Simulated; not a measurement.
# Thickness series of a Mo/SiC/Mo junction, part 4 of 7

Wanted: T(E), the conductance and its decay constant for Mo/SiC/Mo. Both electrodes are Mo bcc(001); the barrier is SiC zinc blende(001) (C and C faces). In the first transport cell, after relaxation, the nearest pair of electrode and barrier is Mo–C at 2.11 Å, at a slant, at the lower face and Mo–C at 2.13 Å, at a slant, at the upper one. All share a net of side 3.097 Å, which strains the lower electrode by -1.7 % and the barrier by +0.0 %, against typed lattice constants near PBE's. The first steps treat the bulk electrodes alone.

PBE DFT, plane waves, PAW files (the session's first sound run).

So far, transmission at the Fermi level (a spin, zone mean): step 4 (transmission over a wide range of energy) 0.00324. Also channels of the lower lead: step 4 1.40.

## Step 5: Conductance, atomic planes in the barrier 5, gap between the electrodes 7.3 Å

Level of this step: PBE DFT, plane waves, PAW files; ballistic transmission by layer matching between semi-infinite leads.

System of this step: Mo/SiC/Mo. The cell holds 27 atoms: 22 Mo, 3 C and 2 Si. Cell: a = 3.097 Å, b = 3.097 Å, c = 53.471 Å, α = 90.0°, β = 90.0°, γ = 90.0°. Regions: left electrode, 11 atoms (11 Mo); barrier, 5 atoms (3 C and 2 Si); right electrode, 11 atoms (11 Mo). Vacuum lies along c.

The conductance needs T(E) within ten thermal energies of the Fermi level, on steps under 1.5 kT, and a finer mesh (26×26), since the current can rest on few wavevectors.

File input.yaml:

```yaml
crystal:
  lattice:
    - [3.097, 0.0, 0.0]
    - [0.0, 3.097, 0.0]
    - [0.0, 0.0, 53.4710762776]
  atoms:
    - { symbol: Mo, position: [0.0, 0.0, 0.1309118964] }
    - { symbol: Mo, position: [0.5, 0.5, 0.1608929523] }
    - { symbol: Mo, position: [0.0, 0.0, 0.1908740081] }
    - { symbol: Mo, position: [0.5, 0.5, 0.220855064] }
    - { symbol: Mo, position: [0.0, 0.0, 0.2508361198] }
    - { symbol: Mo, position: [0.5, 0.5, 0.2808171757] }
    - { symbol: Mo, position: [0.0, 0.0, 0.3107982315] }
    - { symbol: Mo, position: [0.5, 0.5, 0.3407792874] }
    - { symbol: Mo, position: [0.0, 0.0, 0.3707603432] }
    - { symbol: Mo, position: [0.5, 0.5, 0.4007413991] }
    - { symbol: Mo, position: [0.0, 0.0, 0.4316375473] }
    - { symbol: C, position: [0.5, 0.0, 0.4584406259] }
    - { symbol: Si, position: [0.5, 0.5, 0.4783360857] }
    - { symbol: C, position: [0.0, 0.5, 0.4992761537] }
    - { symbol: Si, position: [0.0, 0.0, 0.5194552201] }
    - { symbol: C, position: [0.5, 0.0, 0.5408745729] }
    - { symbol: Mo, position: [0.0, 0.0, 0.5682266384] }
    - { symbol: Mo, position: [0.5, 0.5, 0.5992586009] }
    - { symbol: Mo, position: [0.0, 0.0, 0.6292396568] }
    - { symbol: Mo, position: [0.5, 0.5, 0.6592207126] }
    - { symbol: Mo, position: [0.0, 0.0, 0.6892017685] }
    - { symbol: Mo, position: [0.5, 0.5, 0.7191828243] }
    - { symbol: Mo, position: [0.0, 0.0, 0.7491638802] }
    - { symbol: Mo, position: [0.5, 0.5, 0.779144936] }
    - { symbol: Mo, position: [0.0, 0.0, 0.8091259919] }
    - { symbol: Mo, position: [0.5, 0.5, 0.8391070477] }
    - { symbol: Mo, position: [0.0, 0.0, 0.8690881036] }
kpoints:
  mp_grid: { grid: [10, 10, 1] }
scf:
  occupations: { method: fermi_dirac, width: 0.1 }
  max_iter: 150
hamiltonian:
  xc: pbe
output:
  transmission:
    kmesh: [26, 26]
    e_range: [-0.26, 0.27]
    de: 0.0375
    leads: [[4, 5], [21, 22]]
```

Command:

```console
$ dft run input.yaml --threads 4 --pin off --max-ram 12288MiB --backend cpu --events-out ev --progress --plain --runs-dir out
```

Numbers of over 12 decimals in the logs are rounded to 6 here.

What it wrote:

```text
[...]
Crystal: 27 atoms, lattice volume = 512.863 Å³
Basis set: ecut = 420 eV, 10107 PW (Γ)
Bands: 197, of which v1, the nominal top of the filled ones, is band 164 counted from 1 (163 counted from 0)
Symmetry: 4 space group operations
[...]
k-points: 36 of 100
[...]
SCF iter   1: F=—  HF=-111051.100814 eV  |F-HF|=—  |Δ(HF+E_count)|=         —  Δρ=1.60e-2  dr2=1.14e2  ethr=1.77e-3  ⟨swp⟩=8.1  Hψ=30124  notcnv=0
[...]
SCF iter  10: F=-111050.274725 eV  HF=-111050.274725 eV  |F-HF|=2.03e-8  |Δ(HF+E_count)|=   1.39e-8  Δρ=1.38e-6  dr2=3.76e-8  ethr=3.05e-11  ⟨swp⟩=2.1  Hψ=12574  notcnv=0
SCF 1 converged in 10 iterations: F = -111050.274725 eV  dr2 = 3.76e-8
[...]
transmission: 961 of 9604 steps passed
transmission: 1921 of 9604 steps passed
[...]
transmission: 9604 of 9604 steps passed
SCF converged after 10 iterations
Free energy (F): -111050.274725 eV
[...]
Internal energy: -111049.679086 eV  (E = F + TS)
E sigma→0 (E₀):  -111049.976905 eV
Entropy (-TS):   -0.595639 eV (-22.061 meV/atom)
Fermi energy:    14.162245 eV
[...]
--- Band table (eV; the first three rows and the last of 36) ---
  k-point 0: bands = [... 160 lower, 13.7028, 13.7652, 13.7873, 13.9907, 14.0356, 14.0367, 14.1119, 14.1169, ... 29 higher]
  k-point 1: bands = [... 160 lower, 13.8535, 13.8660, 13.9954, 14.0225, 14.0303, 14.1633, 14.1877, 14.2539, ... 29 higher]
  k-point 2: bands = [... 160 lower, 13.9993, 14.0222, 14.1282, 14.1384, 14.2693, 14.3843, 14.4072, 14.4141, ... 29 higher]
  k-point 35: bands = [... 160 lower, 15.4482, 15.5140, 15.8316, 15.8324, 15.8671, 16.2752, 16.2766, 16.2851, ... 29 higher]
--- Transmission ---
  basis      : 89 plane waves across, 49 finite elements along
  points     : 196, standing for a mesh of 26 x 26
  filling    : by the input's occupations and mesh, since the crystals that have channels conduct as metals do. If one of these is a semiconductor, that mesh has misplaced its level
[...]
filled         : 12.1 meV under the level at which it is neutral
    channels       : 1.618343e0 a spin
    conductance    : 1.2718e15 S/m² at 300 K; may be off by some 0.0 % by where its bands' edges are placed, 6.1 % from the k-mesh, 0.3 % from the distance to neutral
    slowest decay  : 0.0395 /Å at (0.5000, 0.1923)
[...]
filled         : 23.4 meV under the level at which it is neutral
    channels       : 1.559172e0 a spin
[...]
slowest decay  : 0.0322 /Å at (0.1923, 0.5000)
  junction   : crystal 0 to crystal 1, 14.91 to 38.35 Å
    transmission   : 6.722691e-2 a spin
    conductance    : 5.5398e13 S/m² at 300 K (4.6712e13 on every other point, 5.5922e13 on every other energy)
    error estimate : 0.9 % from the energy spacing and 0.9 % from band edges of the leads and from resonances (wavevectors taken as independent; lower de), 22.6 % from the k-mesh, 40.8 % from the steps of its leads' Hamiltonians or their offsets (lay more layers), 2.4 % from the distance to neutral
    resistance     : 1.7265e-2 Ω µm² beyond half of each lead's own
```

Wall time 7.2 min (4 threads of Arm Neoverse V2, shared host); peak memory 3.7 GiB; 22 min of CPU time.

Numbers from this step:

```yaml
free_energy: -111050.2747 eV
fermi_energy: 14.16 eV
transmission_at_the_fermi_level_a_spin_zone_mean: 0.06723
channels_of_the_lower_lead: 1.618
channels_of_the_upper_lead: 1.559
potential_step_in_the_lower_lead: 50.7 meV
ballistic_conductance_of_the_lower_lead: 1.27e15 S/m²
potential_step_in_the_upper_lead: 19.5 meV
ballistic_conductance_of_the_upper_lead: 1.27e15 S/m²
junction_conductance: 5.54e13 S/m²
error_estimates_by_source_in_the_log_s_order: 0.9, 0.9, 22.6, 40.8, 2.4 %
resistance_area_product_beyond_the_leads: 0.01726 Ω um²
```

One spin. Table of transmission, zone mean by energy, zero at the Fermi level:

```csv
energy (eV),"transmission, zone mean"
-0.260,0.0861
-0.223,0.0812
-0.185,0.0806
-0.147,0.0701
-0.110,0.0701
-0.072,0.0684
-0.035,0.0656
0.003,0.0672
0.040,0.0713
0.077,0.0753
0.115,0.0807
0.152,0.0825
0.190,0.0876
0.228,0.0899
0.265,0.108
```

One spin. Open channels, zone mean against energy, zero at the Fermi level:

| energy (eV) | lower lead | upper lead |
| --- | --- | --- |
| -0.260 | 1.57 | 1.53 |
| -0.223 | 1.57 | 1.57 |
| -0.185 | 1.64 | 1.61 |
| -0.147 | 1.60 | 1.61 |
| -0.110 | 1.61 | 1.61 |
| -0.072 | 1.59 | 1.58 |
| -0.035 | 1.55 | 1.52 |
| 0.003 | 1.62 | 1.56 |
| 0.040 | 1.57 | 1.59 |
| 0.077 | 1.59 | 1.57 |
| 0.115 | 1.69 | 1.68 |
| 0.152 | 1.71 | 1.71 |
| 0.190 | 1.83 | 1.77 |
| 0.228 | 1.92 | 1.88 |
| 0.265 | 1.98 | 1.97 |

Transmission over k1 and k2. At 0.0025 eV from the Fermi level.

Values, 12 rows by 16 columns, each cell a mean:
```
0.106 0.052 0.080 0.004 0.000 0.016 0.186 0.206 0.260 0.183 0.129 0.003 0.000 0.021 0.088 0.047
0.043 0.087 0.033 0.000 0.000 0.000 0.067 0.029 0.026 0.041 0.045 0.000 0.000 0.000 0.069 0.061
0.000 0.000 0.000 0.000 0.000 0.000 0.004 0.007 0.045 0.006 0.002 0.000 0.000 0.000 0.000 0.000
0.025 0.010 0.000 0.000 0.002 0.011 0.014 0.163 0.111 0.068 0.015 0.007 0.001 0.000 0.002 0.018
0.122 0.074 0.022 0.010 0.021 0.031 0.096 0.536 0.413 0.320 0.046 0.028 0.016 0.013 0.035 0.097
0.131 0.108 0.052 0.029 0.037 0.046 0.201 0.500 0.352 0.429 0.090 0.042 0.034 0.028 0.078 0.120
0.134 0.101 0.054 0.023 0.032 0.041 0.163 0.511 0.382 0.395 0.072 0.038 0.028 0.028 0.074 0.117
0.084 0.044 0.001 0.001 0.010 0.022 0.042 0.426 0.312 0.204 0.028 0.017 0.006 0.000 0.011 0.063
0.000 0.000 0.000 0.000 0.000 0.004 0.008 0.033 0.046 0.016 0.008 0.001 0.000 0.000 0.000 0.000
0.000 0.042 0.000 0.000 0.000 0.000 0.002 0.010 0.028 0.007 0.000 0.000 0.000 0.000 0.016 0.026
0.091 0.070 0.076 0.002 0.000 0.002 0.130 0.095 0.118 0.095 0.088 0.000 0.000 0.014 0.098 0.058
0.109 0.051 0.064 0.001 0.000 0.030 0.282 0.261 0.315 0.254 0.202 0.005 0.000 0.007 0.085 0.046
```
Columns: k1 (b1) from -0.5 to 0.462; rows upwards: k2 (b2) from -0.5 to 0.462.

G = 5.5e13 S/m² (1/G = 0.0181 Ω µm²). The largest error estimate is 41 %, from the leads' potential steps. In the worse lead the potential repeats within 51 meV, which the program flags as too much for a lead, so G carries that doubt. By hand, Landauer's formula with T at one energy: G = (e²/h) ΣT / A = 3.874e-5 S × 0.134 / 9.591 Å² = 5.4e13 S/m², with T summed over both spins. The printed value averages T over the Fermi window and is 1.0 times this.

## Step 6: Conductance, atomic planes in the barrier 7, gap between the electrodes 9.49 Å

System of this step: Mo/SiC/Mo. The cell holds 29 atoms: 22 Mo, 4 C and 3 Si. Cell: a = 3.097 Å, b = 3.097 Å, c = 55.660 Å, α = 90.0°, β = 90.0°, γ = 90.0°. Regions: left electrode, 11 atoms (11 Mo); barrier, 7 atoms (4 C and 3 Si); right electrode, 11 atoms (11 Mo). Vacuum lies along c.

Barrier layers are added or taken out in the middle, and the relaxed faces stay.

File input.yaml:

```yaml
crystal:
  lattice:
    - [3.097, 0.0, 0.0]
    - [0.0, 3.097, 0.0]
    - [0.0, 0.0, 55.6595838615]
  atoms:
    - { symbol: Mo, position: [0.0, 0.0, 0.1257645048] }
    - { symbol: Mo, position: [0.5, 0.5, 0.1545667202] }
    - { symbol: Mo, position: [0.0, 0.0, 0.1833689356] }
    - { symbol: Mo, position: [0.5, 0.5, 0.212171151] }
    - { symbol: Mo, position: [0.0, 0.0, 0.2409733664] }
    - { symbol: Mo, position: [0.5, 0.5, 0.2697755818] }
    - { symbol: Mo, position: [0.0, 0.0, 0.2985777973] }
    - { symbol: Mo, position: [0.5, 0.5, 0.3273800127] }
    - { symbol: Mo, position: [0.0, 0.0, 0.3561822281] }
    - { symbol: Mo, position: [0.5, 0.5, 0.3849844435] }
    - { symbol: Mo, position: [0.0, 0.0, 0.4146657703] }
    - { symbol: C, position: [0.5, 0.0, 0.440414965] }
    - { symbol: Si, position: [0.5, 0.5, 0.459528145] }
    - { symbol: C, position: [0.0, 0.5, 0.4796448598] }
    - { symbol: Si, position: [0.0, 0.0, 0.4990203102] }
    - { symbol: C, position: [0.5, 0.0, 0.5189181387] }
    - { symbol: Si, position: [0.5, 0.5, 0.5383500055] }
    - { symbol: C, position: [0.0, 0.5, 0.5589271599] }
    - { symbol: Mo, position: [0.5, 0.5, 0.5852037556] }
    - { symbol: Mo, position: [0.0, 0.0, 0.6150155565] }
    - { symbol: Mo, position: [0.5, 0.5, 0.6438177719] }
    - { symbol: Mo, position: [0.0, 0.0, 0.6726199873] }
    - { symbol: Mo, position: [0.5, 0.5, 0.7014222027] }
    - { symbol: Mo, position: [0.0, 0.0, 0.7302244182] }
    - { symbol: Mo, position: [0.5, 0.5, 0.7590266336] }
    - { symbol: Mo, position: [0.0, 0.0, 0.787828849] }
    - { symbol: Mo, position: [0.5, 0.5, 0.8166310644] }
    - { symbol: Mo, position: [0.0, 0.0, 0.8454332798] }
    - { symbol: Mo, position: [0.5, 0.5, 0.8742354952] }
kpoints:
  mp_grid: { grid: [10, 10, 1] }
scf:
  occupations: { method: fermi_dirac, width: 0.1 }
  max_iter: 150
hamiltonian:
  xc: pbe
output:
  transmission:
    kmesh: [26, 26]
    e_range: [-0.26, 0.27]
    de: 0.0375
    leads: [[4, 5], [23, 24]]
```

What it wrote:

```text
[...]
Crystal: 29 atoms, lattice volume = 533.854 Å³
Basis set: ecut = 420 eV, 10483 PW (Γ)
Bands: 202, of which v1, the nominal top of the filled ones, is band 168 counted from 1 (167 counted from 0)
Symmetry: 4 space group operations
[...]
k-points: 36 of 100
[...]
SCF iter   1: F=—  HF=-111938.385972 eV  |F-HF|=—  |Δ(HF+E_count)|=         —  Δρ=1.61e-2  dr2=1.30e2  ethr=1.77e-3  ⟨swp⟩=8.0  Hψ=31133  notcnv=0
[...]
SCF iter  10: F=-111937.424248 eV  HF=-111937.424248 eV  |F-HF|=2.01e-8  |Δ(HF+E_count)|=   9.56e-9  Δρ=1.39e-6  dr2=3.85e-8  ethr=2.98e-11  ⟨swp⟩=2.2  Hψ=13401  notcnv=0
SCF 1 converged in 10 iterations: F = -111937.424248 eV  dr2 = 3.85e-8
[...]
transmission: 980 of 9800 steps passed
transmission: 1960 of 9800 steps passed
[...]
transmission: 9800 of 9800 steps passed
SCF converged after 10 iterations
Free energy (F): -111937.424248 eV
[...]
Internal energy: -111936.828410 eV  (E = F + TS)
E sigma→0 (E₀):  -111937.126329 eV
Entropy (-TS):   -0.595838 eV (-20.546 meV/atom)
Fermi energy:    14.004892 eV
[...]
--- Band table (eV; the first three rows and the last of 36) ---
  k-point 0: bands = [... 164 lower, 13.5475, 13.6073, 13.6304, 13.8192, 13.8784, 13.8793, 13.9574, 13.9659, ... 30 higher]
  k-point 1: bands = [... 164 lower, 13.7011, 13.7086, 13.8491, 13.8691, 13.9241, 14.0052, 14.0308, 14.0982, ... 30 higher]
  k-point 2: bands = [... 164 lower, 13.8412, 13.8655, 13.9815, 14.0503, 14.1147, 14.2001, 14.2503, 14.2537, ... 30 higher]
  k-point 35: bands = [... 164 lower, 15.2906, 15.3324, 15.6381, 15.6743, 15.6749, 15.7105, 16.1178, 16.1193, ... 30 higher]
--- Transmission ---
  basis      : 89 plane waves across, 50 finite elements along
  points     : 196, standing for a mesh of 26 x 26
[...]
filled         : 12.2 meV under the level at which it is neutral
    channels       : 1.618343e0 a spin
[...]
slowest decay  : 0.0394 /Å at (0.5000, 0.1923)
[...]
filled         : 23.4 meV under the level at which it is neutral
    channels       : 1.559172e0 a spin
[...]
slowest decay  : 0.0321 /Å at (0.1923, 0.5000)
  junction   : crystal 0 to crystal 1, 14.91 to 40.54 Å
    transmission   : 1.481407e-2 a spin
[...]
resistance     : 7.8236e-2 Ω µm² beyond half of each lead's own
```

Elapsed: 7.6 min, on 4 threads; peak memory 4 GiB.

This step gave:

```
free energy                                         : -111937.4242 eV
Fermi energy                                        : 14.00 eV
transmission at the Fermi level (a spin, zone mean) : 0.01481
potential step in the lower lead                    : 50.8 meV
potential step in the upper lead                    : 19.4 meV
junction conductance                                : 1.27e13 S/m²
error estimates by source, in the log's order       : 0.3, 1, 28.2, 56.5, 1.4 %
resistance-area product beyond the leads            : 0.07824 Ω um²
```

One spin. Transmission, zone mean against energy, zero at the Fermi level:

```
energy (eV)  transmission, zone mean
     -0.260                   0.0214
     -0.223                   0.0198
     -0.185                   0.0210
     -0.147                   0.0170
     -0.110                   0.0180
     -0.072                   0.0176
     -0.035                   0.0181
      0.003                   0.0148
      0.040                   0.0144
      0.077                   0.0162
      0.115                   0.0185
      0.152                   0.0215
      0.190                   0.0204
      0.228                   0.0190
      0.265                   0.0206
```

One spin. Table of open channels, zone mean by energy, zero at the Fermi level:

```csv
energy (eV),lower lead,upper lead
-0.260,1.57,1.53
-0.223,1.57,1.57
-0.185,1.64,1.61
-0.147,1.60,1.61
-0.110,1.61,1.61
-0.072,1.59,1.58
-0.035,1.52,1.52
0.003,1.62,1.56
0.040,1.57,1.59
0.077,1.59,1.57
0.115,1.69,1.68
0.152,1.71,1.71
0.190,1.83,1.77
0.228,1.92,1.88
0.265,1.98,1.97
```

Transmission over k1 and k2. At 0.0025 eV from the Fermi level.

Ten even steps from '_' (0.000) to '@' (0.389):
```
..______________________......______________________
..______________________::::::______________________
....____________________::++::____________________..
____..__________________________________________..__
____________________________________________________
____________________________________________________
____________________________________________________
____________________________________________________
____________________________________________________
________________________++@@++______________________
____________________....--::--....__________________
____________________......__......__________________
____________________......__......__________________
____________________......__......__________________
____________________....--::--....__________________
________________________++@@++______________________
____________________________________________________
____________________________________________________
____________________________________________________
____________________________________________________
____________________________________________________
____..__________________________________________..__
....____________________::++::____________________..
..______________________::::::______________________
..______________________......______________________
..__________________..__......__..__________________
```
Columns: k1 (b1) from -0.5 to 0.462; rows upwards: k2 (b2) from -0.5 to 0.462.

G = 1.3e13 S/m² (1/G = 0.0790 Ω µm²), 0.23 times the step before of this kind. The largest error estimate is 56 %, from the leads' potential steps. In the worse lead the potential repeats within 51 meV, which the program flags as too much for a lead, so G carries that doubt.

(Part 4 of 7 ends here.)

[Logs are printed without paths, hosts, clocks, repeated set-up lines and the standing remarks that a program may print on its own settings, such as how far it seeks lower states.]

[Hosts, paths, dates, database ids (printed as entryN), source tags and the programs' standing remarks are cut or masked in the printed files.]
